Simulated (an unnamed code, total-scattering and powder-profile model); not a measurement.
## Reading a pair distribution function

The sample is crystalline CrRhS4. G(r) = 4πr[ρ(r) − ρ₀] is calculated in real space: each pair gives a Gaussian of variance (Ui + Uj)(1 − δ₂/r² + Qbroad²r²) and weight bi bj/⟨b⟩², damped by exp(−(Qdamp r)²/2) and cut at Qmax. Settings: X-ray weights (bi = Z), Uiso Rh 0.0098, Cr 0.0102, S 0.0114 Å², Qmax 22 Å⁻¹, Qdamp 0.03 Å⁻¹, Qbroad 0.02 Å⁻¹, δ₂ 1 Å², r up to 15.0 Å.

```text
 1.00  -0.76   1.20  -0.91   1.40  -1.05   1.60  -1.20
 1.80  -1.36   2.00  -1.06   2.20   2.65   2.40   2.67
 2.60  -1.42   2.80  -1.85   3.00  -1.39   3.20  -0.10
 3.40  -0.21   3.60  -0.51   3.80  -1.06   4.00   2.17
 4.20   3.41   4.40  -0.96   4.60  -0.48   4.80  -0.21
 5.00  -2.14   5.20   1.38   5.40   2.72   5.60  -0.47
 5.80  -2.20   6.00  -2.45   6.20   0.13   6.40   3.76
 6.60   2.13   6.80  -0.30   7.00  -1.45   7.20  -2.84
 7.40  -2.18   7.60  -1.18   7.80  -0.14   8.00   1.28
 8.20   2.94   8.40   3.14   8.60   1.68   8.80  -0.11
 9.00  -1.33   9.20  -2.13   9.40  -2.42   9.60  -0.80
 9.80   2.41  10.00   0.84  10.20  -1.21  10.40   1.33
10.60   0.88  10.80  -1.83  11.00  -1.59  11.20  -1.31
11.40  -1.02  11.60   0.70  11.80   3.46  12.00   0.46
12.20  -1.04  12.40   0.47  12.60   0.53  12.80   1.70
13.00   0.36  13.20   0.31  13.40  -0.87  13.60  -0.98
13.80  -0.25  14.00  -2.12  14.20  -2.05  14.40   1.45
14.60   2.31  14.80  -0.79  15.00   0.07
```
(pairs of r in Å and G in Å⁻²)

**Question.** Assign the peaks at low r and give the coordination.

| maximum (Å) | G (Å⁻²) | heaviest pairs near it |
| --- | --- | --- |
| 2.30 | 4.0 | Rh–S 2.322 Å, 6 per Rh on average; Cr–S 2.252 to 2.278 Å, 6 per Cr on average |
| 3.26 | 0.0 | S–S 3.203 to 3.285 Å, 8 per S on average |
| 4.13 | 4.0 | Rh–Cr 4.141 to 4.150 Å, 8 per Rh on average; Rh–S 4.251 Å, 4 per Rh on average; Cr–S 4.034 to 4.211 Å, 8 per Cr on average |

Weights bi bj/⟨b⟩² an atom pair: Rh–Rh 4.12, Rh–Cr 2.20, Rh–S 1.47, Cr–Cr 1.17, Cr–S 0.78, S–S 0.52.

Further pairs under 3.3 Å, not among the heaviest above: S–S 2.845 Å, 0.5 per S; S–S 2.975 Å, 0.5 per S.

Below the shortest distance G follows −4πρ₀r with ρ₀ = 0.0601 Å⁻³, a slope of -0.756 Å⁻³. The cut at Qmax adds ripples of period 2π/Qmax = 0.29 Å.

The structure:

Space group Cmmm (no. 65), a = 7.4787 Å, b = 7.4988 Å, c = 3.5581 Å.

```csv
site,atom,x,y,z
2b,Rh,1/2,0,0
2d,Cr,0,0,1/2
4h,S,0.6989,0,1/2
4i,S,1/2,0.3103,0
```

The structure is made up (other elements in a known structure type) and was relaxed with DFT (PBEsol) in that symmetry; it need not be stable.

Measured cost: 20 s on 4 threads of Arm Neoverse V2, shared host (unnamed code, cell relaxation, PBEsol, spin-polarised, CrRhS4, 6 atoms, k-mesh 5×5×7, cutoff 420 eV).

[Logs are printed without paths, hosts, clocks, repeated set-up lines and the standing remarks that a program may print on its own settings, such as how far it seeks lower states.]

[A formula made up here can match a known compound.]
